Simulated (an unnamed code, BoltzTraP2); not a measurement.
## Ge2TeS (invented, alpha-NaFeO2 type): band edges, effective masses and transport

How do electrons and holes move in Ge2TeS (invented, alpha-NaFeO2 type)? Find the band edges, their curvature and the transport coefficients against doping.

Main program and level: unnamed code; DFT PBEsol, scalar-relativistic, plane waves, PAW.

## Step 1: Starting point

The structure is trigonal, space group R-3m (No. 166). The conventional cell has a = 3.896 Å, b = 3.896 Å, c = 19.087 Å, α = 90.00°, β = 90.00°, γ = 120.00°. S has 6 Ge at 2.75 Å nearest. Nearest to Te lie 6 Ge at 2.75 Å. Ge has 3 S at 2.75 Å and 3 Te at 2.75 Å nearest. Farther neighbours and most contacts between anions are not listed.

## Step 2: A first look on a coarse mesh

A cheap first run: it tells metal from semiconductor and sets the mesh and the occupations of what follows.

Contents of input.yaml:

```yaml
crystal:
  lattice:
    - [1.948079, 1.124724, 6.3624]
    - [-1.948079, 1.124724, 6.3624]
    - [0.0, -2.249448, 6.3624]
  atoms:
    - { symbol: S, position: [1.0, 0.0, 0.0] }
    - { symbol: Te, position: [0.5, 0.5, 0.5] }
    - { symbol: Ge, position: [0.25, 0.25, 0.25] }
    - { symbol: Ge, position: [0.75, 0.75, 0.75] }
kpoints:
  mp_grid: { grid: [6, 6, 6] }
hamiltonian:
  xc: pbesol
scf:
  occupations: { method: gaussian, width: 0.1 }
output:
  forces: true
  stress: true
  eigenvalues: true
```

Launch:

```
> dft run input.yaml --threads 2 --pin off --max-ram 5120MiB --backend cpu --events-out ev --progress --plain --runs-dir out
```

Numbers of over 12 decimals in the logs are rounded to 6 here.

Output:

```text
basis.fft_grid_basis auto: the FFT boxes are laid along the combinations [[1, 0, -1], [0, 1, -1], [0, 0, 1]] of the cell's own vectors, 3.896, 3.896 and 6.748 Å long. The dense box has 27×27×48 points. Along the cell's own vectors, as sized, it would have 48×48×48, 3.16 times as many. Of the 12 symmetry operations that the crystal satisfies within crystal.symmetry.tolerance (time reversal apart; of a slab, those that [...]
Engine: dft, aarch64-unknown-linux-gnu
Pseudopotentials: kind: paw
Pseudopotential: S, paw, valence charge 6, recommended cutoff 420 eV (normal), S.paw
Pseudopotential: Te, paw, valence charge 16, recommended cutoff 420 eV (normal), Te.paw
Pseudopotential: Ge, paw, valence charge 14, recommended cutoff 420 eV (normal), Ge.paw
Functional definition: PBEsol
  exchange = pbesol_x
  correlation = pbesol_c
Crystal: 4 atoms, lattice volume = 83.642 Å³
Basis set: ecut = 420 eV, 1701 PW (Γ), FFT grids on a1−a3, a2−a3, a3, exchange–correlation on 54×54×96 points (8 copies of the dense FFT grid, shifted against one another)
Bands: 30, of which v1, the nominal top of the filled ones, is band 25 counted from 1 (24 counted from 0)
Symmetry: 12 space group operations
Space group: R-3m (ITA 166), of the structure as read, at distance tolerance 4.4e-5 Å
k-points: 32 of 216
Non-local potential: S, projectors of the file, l = 0: 2, l = 1: 2, l = 2: 2
Non-local potential: Te, projectors of the file, l = 0: 2, l = 1: 2, l = 2: 2, l = 3: 2
Non-local potential: Ge, projectors of the file, l = 0: 2, l = 1: 2, l = 2: 3, l = 3: 1
PAW form: soft (Blöchl's): semilocal exchange-correlation on the pseudo side does not see the compensation charge
PAW frozen core: S, regenerated for the run's functional, and the local potential with it (the file was generated under x = pbe(κ = 0.804, μ = 0.219515), c = pbe(β = 0.066725))
PAW frozen core: Te, regenerated for the run's functional, and the local potential with it (the file was generated under x = pbe(κ = 0.804, μ = 0.219515), c = pbe(β = 0.066725))
PAW frozen core: Ge, regenerated for the run's functional, and the local potential with it (the file was generated under x = pbe(κ = 0.804, μ = 0.219515), c = pbe(β = 0.066725))
PAW one-centre angular grid: S, 110 points (default); XC on 64 Gauss nodes
PAW one-centre angular grid: Te, 590 points (default); XC on 64 Gauss nodes
PAW one-centre angular grid: Ge, 590 points (default); XC on 64 Gauss nodes
Initial density: superposition of atomic densities (neutral atoms: chi_scale 0, normalization atom), corrected by the library's trained network
Initial wavefunctions: pseudopotential atomic-orbital guess
Functional: x = pbesol(κ = 0.804, μ = 0.123457), c = pbesol(β = 0.046)
SCF iter   1: F=—  HF=-16293.618005 eV  |F-HF|=—  |Δ(HF+E_count)|=         —  Δρ=2.81e-3  dr2=9.12e-3  ethr=1.77e-3  ⟨swp⟩=6.0  Hψ=4024  notcnv=0
preconditioner: auto → Kerker (q_TF=auto, 2.504 Å⁻¹)  [metal: Δε(μ)=0.037 eV  Ē_g=18.415 eV  σ=0.100 eV  W_gap=0.21  n_scr=28 (ndim 8)  ℏωp=25.7 eV  f_vac=0.001  D(μ)=0.55/eV (n_scr^D=2)]
SCF iter   2: F=—  HF=-16293.614170 eV  |F-HF|=—  |Δ(HF+E_count)|=   3.84e-3  Δρ=1.71e-3  dr2=3.60e-3  ethr=1.82e-5  ⟨swp⟩=2.4  Hψ=1717  notcnv=0
SCF iter   3: F=—  HF=-16293.613558 eV  |F-HF|=—  |Δ(HF+E_count)|=   6.11e-4  Δρ=4.84e-4  dr2=4.50e-4  ethr=7.20e-6  ⟨swp⟩=2.0  Hψ=1736  notcnv=0
SCF iter   4: F=—  HF=-16293.613477 eV  |F-HF|=—  |Δ(HF+E_count)|=   8.18e-5  Δρ=2.45e-4  dr2=1.66e-4  ethr=9.00e-7  ⟨swp⟩=2.0  Hψ=1403  notcnv=0
SCF iter   5: F=—  HF=-16293.613461 eV  |F-HF|=—  |Δ(HF+E_count)|=   1.57e-5  Δρ=7.59e-5  dr2=9.98e-6  ethr=3.33e-7  ⟨swp⟩=2.0  Hψ=1132  notcnv=0
SCF iter   6: F=—  HF=-16293.613446 eV  |F-HF|=—  |Δ(HF+E_count)|=   1.45e-5  Δρ=2.97e-5  dr2=1.80e-6  ethr=2.00e-8  ⟨swp⟩=2.6  Hψ=1464  notcnv=0
SCF iter   7: F=—  HF=-16293.613446 eV  |F-HF|=—  |Δ(HF+E_count)|=   1.16e-7  Δρ=1.77e-5  dr2=2.01e-7  ethr=3.60e-9  ⟨swp⟩=2.0  Hψ=1737  notcnv=0
SCF iter   8: F=-16293.613446 eV  HF=-16293.613446 eV  |F-HF|=5.79e-8  |Δ(HF+E_count)|=   1.42e-7  Δρ=6.03e-6  dr2=4.68e-8  ethr=2.00e-10  ⟨swp⟩=7.7  Hψ=4396  notcnv=0
SCF 1 converged in 8 iterations: F = -16293.613446 eV  dr2 = 4.68e-8
  greatest PAW one-centre occupation: 0.999 electrons in one spin orbital (limit 2), on the Ge atom at site 3 (counted from 0), in its partial waves of l = 2
SCF converged after 8 iterations
Free energy (F): -16293.613446 eV
Harris-Foulkes:  -16293.613446 eV  (|F-HF|=5.79e-8)
Internal energy: -16293.610689 eV  (E = F + TS)
E sigma→0 (E₀):  -16293.612068 eV
Entropy (-TS):   -0.002757 eV (-0.689 meV/atom)
Fermi energy:    10.979835 eV
--- Per-component energies (eV) ---
  E_band       = -467.375591
  E_kinetic    = 510.813132
  E_local      = -5948.032739  (includes V_loc(G=0)·N_el)
  E_nonlocal   = 552.883640
  E_hartree    = 2866.743788
  E_xc         = -371.684219
  E_vxc        = -323.602799  (∫ρ·V_xc dr)
  E_paw        = -9117.018107  (= ΣΔE_a)
  E_vpaw       = -992.912596  (= ΣTr[D̂ρ^β])
  E_aug_tail   = 0.000326  (compensation charges beyond the density's cutoff)
  E_ewald      = -4789.589147
  E_core_change = 2.272637  (= ΣΔE_core)
  E_smearing   = -0.002757  (= −TS)
  E_closure    = 0.000000  (closes the sum)
  Σ components = -16293.613446   (vs F -16293.613446, Δ=0.00e0)
--- Forces (eV/Å), atoms counted from 1 ---
  atom   1  S      0.00000000     0.00000000    -0.00000000
  atom   2  Te    -0.00000000     0.00000000     0.00000000
  atom   3  Ge     0.00000000    -0.00000000     1.73908060
  atom   4  Ge     0.00000000     0.00000000    -1.73908060
  max |Σ_I F_I| component: 2.22e-16 eV/Å
--- Stress (GPa, compression-positive) ---
        6.257531       0.000000      -0.000000
        0.000000       6.257531       0.000000
        0.000000       0.000000       5.361889
  P = ⅓ Tr σ = 5.9590 GPa (59.590 kbar)
--- Band table (eV; the first three rows and the last of 32) ---
  k-point 0: bands = [... 21 lower, 8.2596, 8.7342, 8.7342, 11.0064, 11.0064, 11.1313, 11.2585, 14.6453, ... 1 higher]
  k-point 1: bands = [... 21 lower, 8.0108, 8.0400, 9.1787, 9.7753, 11.9927, 12.3582, 12.7351, 14.4222, ... 1 higher]
  k-point 2: bands = [... 21 lower, 7.3771, 7.4819, 8.0807, 8.7808, 12.8047, 13.0624, 13.4909, 14.4873, ... 1 higher]
  k-point 31: bands = [... 21 lower, 8.5871, 8.5871, 9.9316, 10.0707, 12.1784, 12.1784, 12.8400, 12.8413, ... 1 higher]
```

Wall time 2.2 s (2 threads of Arm Neoverse V2, shared host); peak memory 0.39 GiB.

This step gave:

```
free energy                  : -16293.6134 eV
energy at zero smearing      : -16293.6121 eV
smearing term TS             : 0.002757 eV
pressure                     : 5.959 GPa
energy per atom              : -4073.4030 eV
volume per atom              : 20.91 Å³
gap on the ground-state mesh : 0 eV
```

Force by atom:

```tsv
atom	x (eV/Å)	y (eV/Å)	z (eV/Å)	size
S1	0.00	0.00	0.00	0.00
Te2	0.00	0.00	0.00	0.00
Ge3	0.00	0.00	1.74	1.74
Ge4	0.00	0.00	-1.74	1.74
```

The cell starts compressed (6.0 GPa), and the mesh shows no gap.

## Step 3: Rough relaxation

The start is far from rest, so a rough relaxation on the coarse mesh comes first.

input.yaml, as its differences from that of step 2:

```diff
@@ -20 +20,6 @@
   eigenvalues: true
+relax:
+  adjacent_minimum: "off"
+  f_tol: 0.05
+  max_steps: 80
+  cell: { stress_tol: 0.5 }
```

Output:

```text
[...]
Crystal: 4 atoms, lattice volume = 83.642 Å³
Basis set: ecut = 420 eV, 1701 PW (Γ), FFT grids on a1−a3, a2−a3, a3, exchange–correlation on 54×54×96 points (8 copies of the dense FFT grid, shifted against one another)
Bands: 30, of which v1, the nominal top of the filled ones, is band 25 counted from 1 (24 counted from 0)
Symmetry: 12 space group operations
[...]
k-points: 32 of 216
[...]
SCF iter   1: F=—  HF=-16293.618005 eV  |F-HF|=—  |Δ(HF+E_count)|=         —  Δρ=2.81e-3  dr2=9.12e-3  ethr=1.77e-3  ⟨swp⟩=6.0  Hψ=4024  notcnv=0
[...]
SCF iter   8: F=-16293.613446 eV  HF=-16293.613446 eV  |F-HF|=5.79e-8  |Δ(HF+E_count)|=   1.41e-7  Δρ=6.03e-6  dr2=4.68e-8  ethr=2.00e-10  ⟨swp⟩=7.7  Hψ=4396  notcnv=0
SCF 1 converged in 8 iterations: F = -16293.613446 eV  dr2 = 4.68e-8
[...]
relax step   1: F+E_penalty+E_count = -16293.61344607 eV  Δ(F+E_penalty+E_count) = +0.000e0 eV  max|allowed force component| = 1.739e0 eV/Å  Δτ_max = 0.0000 Å  P = +5.959 GPa  Ω = 83.642 Å³  (8 SCF iters, dr2 threshold 1.00e-7 eV, accepted)
Crystal: 4 atoms, lattice volume = 88.533 Å³
Basis set: ecut = 420 eV, 1749 PW (Γ), FFT grids on a1−a3, a2−a3, a3, exchange–correlation on 54×54×96 points (8 copies of the dense FFT grid, shifted against one another)
[...]
iter 1 solved again at ethr=1.61e-4 eV; its pass at ethr=3.10e-3 eV (dr2=8.05e-2 eV) is discarded
[...]
SCF iter   7: F=-16293.995145 eV  HF=-16293.995145 eV  |F-HF|=5.69e-8  |Δ(HF+E_count)|=   3.12e-7  Δρ=9.81e-6  dr2=9.15e-8  ethr=8.00e-10  ⟨swp⟩=5.1  Hψ=3735  notcnv=0
SCF 2 converged in 7 iterations: F = -16293.995145 eV  dr2 = 9.15e-8
[...]
relax step   2: F+E_penalty+E_count = -16293.99514516 eV  Δ(F+E_penalty+E_count) = -3.817e-1 eV  max|allowed force component| = 1.190e-1 eV/Å  Δτ_max = 0.1950 Å  P = +0.251 GPa  Ω = 88.533 Å³  energy of the carried Pulay correction = -8.115e-4 eV  (7 SCF iters, dr2 threshold 4.00e-7 eV, accepted)
Crystal: 4 atoms, lattice volume = 88.832 Å³
[...]
SCF iter   6: F=-16293.997913 eV  HF=-16293.997913 eV  |F-HF|=6.77e-9  |Δ(HF+E_count)|=   1.51e-8  Δρ=8.10e-6  dr2=9.68e-8  ethr=8.00e-10  ⟨swp⟩=5.5  Hψ=3916  notcnv=0
SCF 3 converged in 6 iterations: F = -16293.997913 eV  dr2 = 9.68e-8
relax step   3: F+E_penalty+E_count = -16293.99791252 eV  Δ(F+E_penalty+E_count) = -2.767e-3 eV  max|allowed force component| = 3.929e-3 eV/Å  Δτ_max = 0.0134 Å  P = +0.054 GPa  Ω = 88.832 Å³  energy of the carried Pulay correction = -8.595e-4 eV  (6 SCF iters, dr2 threshold 4.00e-7 eV, accepted)
[...]
SCF iter   5: F=-16293.998709 eV  HF=-16293.998709 eV  |F-HF|=6.00e-11  |Δ(HF+E_count)|=   5.49e-9  Δρ=1.08e-6  dr2=1.50e-9  ethr=8.00e-12  ⟨swp⟩=5.6  Hψ=3749  notcnv=0
SCF 4 converged in 5 iterations: F = -16293.998709 eV  dr2 = 1.50e-9
relax step   4: F+E_penalty+E_count = -16293.99870880 eV  Δ(F+E_penalty+E_count) = -7.963e-4 eV  max|allowed force component| = 3.791e-3 eV/Å  Δτ_max = 0.0000 Å  P = +0.054 GPa  Ω = 88.832 Å³  stress off target by 1.26e-1 GPa  SCF on the basis re-selected at this cell (its energy is not comparable with the rows above)  (5 SCF iters)
basis re-selected at this cell: Δ(F+E_penalty+E_count) = -7.963e-4 eV, ΔP = -0.000 GPa vs the last step (what re-selecting the basis moved, of the pressure what is left beyond the Pulay correction that the steps carried, after the strain that the cell walked since its last selection, with what the two solves' SCF thresholds leave and, on support functions, any second-order correction that the steps lacked; it is no m [...]
SCF converged after 5 iterations
Free energy (F): -16293.998709 eV
[...]
Internal energy: -16293.996897 eV  (E = F + TS)
E sigma→0 (E₀):  -16293.997803 eV
Entropy (-TS):   -0.001812 eV (-0.453 meV/atom)
Fermi energy:    9.921637 eV
[...]
--- Forces (eV/Å), atoms counted from 1 ---
  atom   1  S      0.00000000     0.00000000    -0.00000000
  atom   2  Te     0.00000000     0.00000000     0.00000000
  atom   3  Ge    -0.00000000    -0.00000000    -0.00379094
  atom   4  Ge     0.00000000     0.00000000     0.00379094
  max |Σ_I F_I| component: 7.23e-31 eV/Å
--- Stress (GPa, compression-positive) ---
        0.017601       0.000000       0.000000
        0.000000       0.017601       0.000000
        0.000000       0.000000       0.126003
  P = ⅓ Tr σ = 0.0537 GPa (0.537 kbar)
--- Band table (eV; the first three rows and the last of 32) ---
  k-point 0: bands = [... 21 lower, 7.5767, 8.5635, 8.5635, 9.8506, 10.0775, 10.0775, 10.0839, 13.8844, ... 1 higher]
  k-point 1: bands = [... 21 lower, 7.2854, 7.9428, 8.1887, 8.6588, 11.0062, 11.2605, 11.7932, 13.3196, ... 1 higher]
  k-point 2: bands = [... 21 lower, 6.7402, 7.2116, 7.2309, 7.9045, 11.5985, 12.2637, 12.7915, 13.1973, ... 1 higher]
  k-point 31: bands = [... 21 lower, 8.3505, 8.3505, 8.3722, 8.9118, 11.4143, 11.4143, 11.8595, 11.8595, ... 1 higher]
--- Relaxed structure (3 steps of the walk, 3 accepted, 1 SCFs on fresh bases) ---
  F+E_penalty+E_count = -16293.99870880 eV   max|allowed force component| = 3.791e-3 eV/Å   (the final SCF, on the basis selected at the relaxed cell)
  cell:  # Å, volume = 88.8317 Å³
    - [1.996748, 1.152823, 6.431772]
    - [-1.996748, 1.152823, 6.431772]
    - [0, -2.305646, 6.431772]
  atoms:
    - { symbol: S, position: [1.0, -5.551115123125783e-17, 0.0] }
    - { symbol: Te, position: [0.500000, 0.500000, 0.500000] }
    - { symbol: Ge, position: [0.259512, 0.259512, 0.259512] }
    - { symbol: Ge, position: [0.740488, 0.740488, 0.740488] }
```

The job ended after 9 s (2 threads; peak memory 0.41 GiB).

The steps of the relaxation:

```tsv
step	energy less that of the first step (eV)	largest force component (eV/Å)	pressure (GPa)	volume (Å³)
1	0.0000	1.7391	5.96	83.64
2	-0.3817	0.1190	0.25	88.53
3	-0.3845	0.0039	0.05	88.83
4*	-0.3853	0.0038	0.05	88.83
```

Relaxation steps marked * repeat the geometry before them on a plane-wave basis chosen anew for their cell, so energy and pressure can jump there.

Forces are held to the 12 operations that the run works with; a distortion that breaks them can't arise in this run.

```tsv
conventional cell, symmetrised	before	after	change
a (Å)	3.896	3.993	+2.5 %
b (Å)	3.896	3.993	+2.5 %
c (Å)	19.087	19.295	+1.1 %
volume (Å³/atom)	20.91	22.21	+6.2 %
```

The atoms that moved most (Å, as changes of fractional coordinates times the final cell):

```tsv
atom	dx	dy	dz	length
Ge4	0.000	0.000	-0.184	0.184
Ge3	0.000	0.000	0.184	0.184
```

Final coordinates:

```xyz
4
Lattice="1.9967 1.1528 6.4318 -1.9967 1.1528 6.4318 0.0000 -2.3056 6.4318" Properties=species:S:1:pos:R:3 pbc="T T T"
S     1.9967    1.1528    6.4318
Te    0.0000    0.0000    9.6477
Ge    0.0000    0.0000    5.0074
Ge    0.0000    0.0000   14.2879
```

Numbers from this step:

```yaml
free_energy: -16293.9987 eV
energy_at_zero_smearing: -16293.9978 eV
smearing_term_ts: 0.001812 eV
pressure: 0.05374 GPa
energy_per_atom: -4073.4995 eV
volume_per_atom: 22.21 Å³
```

The relaxation ends with a largest force component of 0.0038 eV/Å and a pressure of 0.05 GPa.

## Step 4: Relaxation

Band edges move by tens of meV for each per cent of volume, so cell and ions are relaxed before anything is read from the bands.

Contents of input.yaml:

```yaml
crystal:
  lattice:
    - [1.9967480858, 1.1528230448, 6.4317719433]
    - [-1.9967480858, 1.1528230448, 6.4317719433]
    - [0.0, -2.3056460897, 6.4317719433]
  atoms:
    - { symbol: S, position: [1.0, 0.0, 0.0] }
    - { symbol: Te, position: [0.5, 0.5, 0.5] }
    - { symbol: Ge, position: [0.2595123095, 0.2595123095, 0.2595123095] }
    - { symbol: Ge, position: [0.7404876905, 0.7404876905, 0.7404876905] }
kpoints:
  mp_grid: { grid: [12, 12, 12] }
hamiltonian:
  xc: pbesol
scf:
  occupations: { method: gaussian, width: 0.1 }
output:
  forces: true
  stress: true
  eigenvalues: true
relax:
  adjacent_minimum: "off"
  f_tol: 0.005
  max_steps: 80
  cell: { stress_tol: 0.05 }
```

Output:

```text
[...]
Crystal: 4 atoms, lattice volume = 88.832 Å³
Basis set: ecut = 420 eV, 1749 PW (Γ), FFT grids on a1−a3, a2−a3, a3, exchange–correlation on 54×54×96 points (8 copies of the dense FFT grid, shifted against one another)
Bands: 30, of which v1, the nominal top of the filled ones, is band 25 counted from 1 (24 counted from 0)
Symmetry: 12 space group operations
[...]
--- Relaxed structure (3 steps of the walk, 3 accepted, 1 SCFs on fresh bases) ---
[...]
cell:  # Å, volume = 88.8035 Å³
    - [1.993210, 1.150780, 6.452581]
    - [-1.993210, 1.150780, 6.452581]
    - [0, -2.301561, 6.452581]
  atoms:
    - { symbol: S, position: [1.0, -5.551115123125783e-17, 0.0] }
    - { symbol: Te, position: [0.500000, 0.500000, 0.500000] }
    - { symbol: Ge, position: [0.259241, 0.259241, 0.259241] }
    - { symbol: Ge, position: [0.740759, 0.740759, 0.740759] }
[key lines of the parts left out:]
SCF converged after 6 iterations
Free energy (F): -16294.003156 eV
Fermi energy:    9.920716 eV
P = ⅓ Tr σ = 0.0056 GPa (0.056 kbar)
```

Run time: 46 s. Hardware: 2 threads; peak memory 0.66 GiB.

Step by step:

```tsv
step	energy less that of the first step (eV)	largest force component (eV/Å)	pressure (GPa)	volume (Å³)
1	0.0000	0.0366	-0.04	88.83
2	-0.0002	0.0404	0.09	88.71
3	-0.0004	0.0019	0.01	88.80
4*	-0.0004	0.0019	0.01	88.80
```

Relaxation steps marked * repeat the geometry before them on a plane-wave basis chosen anew for their cell, so energy and pressure can jump there.

Forces are held to the 12 operations that the run works with; a distortion that breaks them can't arise in this run.

```tsv
conventional cell, symmetrised	before	after	change
a (Å)	3.993	3.986	-0.2 %
b (Å)	3.993	3.986	-0.2 %
c (Å)	19.295	19.358	+0.3 %
volume (Å³/atom)	22.21	22.20	-0.0 %
```

The relaxed structure:

```xyz
4
Lattice="1.9932 1.1508 6.4526 -1.9932 1.1508 6.4526 0.0000 -2.3016 6.4526" Properties=species:S:1:pos:R:3 pbc="T T T"
S     1.9932    1.1508    6.4526
Te    0.0000    0.0000    9.6789
Ge    0.0000    0.0000    5.0183
Ge    0.0000    0.0000   14.3394
```

This step gave:

- free energy: -16294.0032 eV
- energy at zero smearing: -16294.0030 eV
- pressure: 0.005580 GPa
- energy per atom: -4073.5008 eV
- volume per atom: 22.20 Å³
- VBM k: 0, -0.5, -0.5
- CBM k: 0, -0.5, -0.5
- gap on the ground-state mesh: 0.02247 eV
- direct gap on the ground-state mesh: 0.02247 eV

## Step 5: Tight relaxation

The runs that follow take small differences, which need a base closer to rest than an ordinary relaxation gives.

Contents of input.yaml:

```yaml
crystal:
  lattice:
    - [1.9932101133, 1.1507803954, 6.4525805149]
    - [-1.9932101133, 1.1507803954, 6.4525805149]
    - [0.0, -2.3015607909, 6.4525805149]
  atoms:
    - { symbol: S, position: [1.0, 0.0, 0.0] }
    - { symbol: Te, position: [0.5, 0.5, 0.5] }
    - { symbol: Ge, position: [0.2592405447, 0.2592405447, 0.2592405447] }
    - { symbol: Ge, position: [0.7407594553, 0.7407594553, 0.7407594553] }
kpoints:
  mp_grid: { grid: [12, 12, 12] }
hamiltonian:
  xc: pbesol
scf:
  occupations: { method: fermi_dirac, width: 0.025 }
output:
  forces: true
  stress: true
  eigenvalues: true
relax:
  adjacent_minimum: "off"
  f_tol: 0.001
  max_steps: 60
  cell: { stress_tol: 0.01 }
```

Output:

```text
[...]
Crystal: 4 atoms, lattice volume = 88.804 Å³
Basis set: ecut = 420 eV, 1749 PW (Γ), FFT grids on a1−a3, a2−a3, a3, exchange–correlation on 54×54×96 points (8 copies of the dense FFT grid, shifted against one another)
Bands: 30, of which v1, the nominal top of the filled ones, is band 25 counted from 1 (24 counted from 0)
Symmetry: 12 space group operations
[...]
cell:  # Å, volume = 88.8156 Å³
    - [1.993386, 1.150882, 6.452318]
    - [-1.993386, 1.150882, 6.452318]
    - [0, -2.301764, 6.452318]
  atoms:
    - { symbol: S, position: [1.0, 1.1102230246251565e-16, 5.551115123125783e-17] }
    - { symbol: Te, position: [0.5, 0.5, 0.500000] }
    - { symbol: Ge, position: [0.259226, 0.259226, 0.259226] }
    - { symbol: Ge, position: [0.740774, 0.740774, 0.740774] }
[key lines of the parts left out:]
SCF converged after 7 iterations
Free energy (F): -16294.003055 eV
Fermi energy:    9.925054 eV
P = ⅓ Tr σ = 0.0005 GPa (0.005 kbar)
```

Run time: 45 s. Hardware: 2 threads; peak memory 0.67 GiB.

Little changed from the start: no atom moved by 0.005 Å and no cell edge by 0.1 %.

This step gave:

| Property | Result |
| --- | --- |
| free energy | -16294.0031 eV |
| pressure | 4.68e-4 GPa |
| energy per atom | -4073.5007 eV |
| gap on the ground-state mesh | 0.02316 eV |
| direct gap on the ground-state mesh | 0.02316 eV |

[end of part 1 of 3]

[Launcher and loader lines and one remark on files are left out of these logs.]

[Logs are printed without paths, hosts, clocks, repeated set-up lines and the standing remarks that a program may print on its own settings, such as how far it seeks lower states.]

[Hosts, paths, dates, database ids (printed as entryN), source tags and the programs' standing remarks are cut or masked in the printed files.]
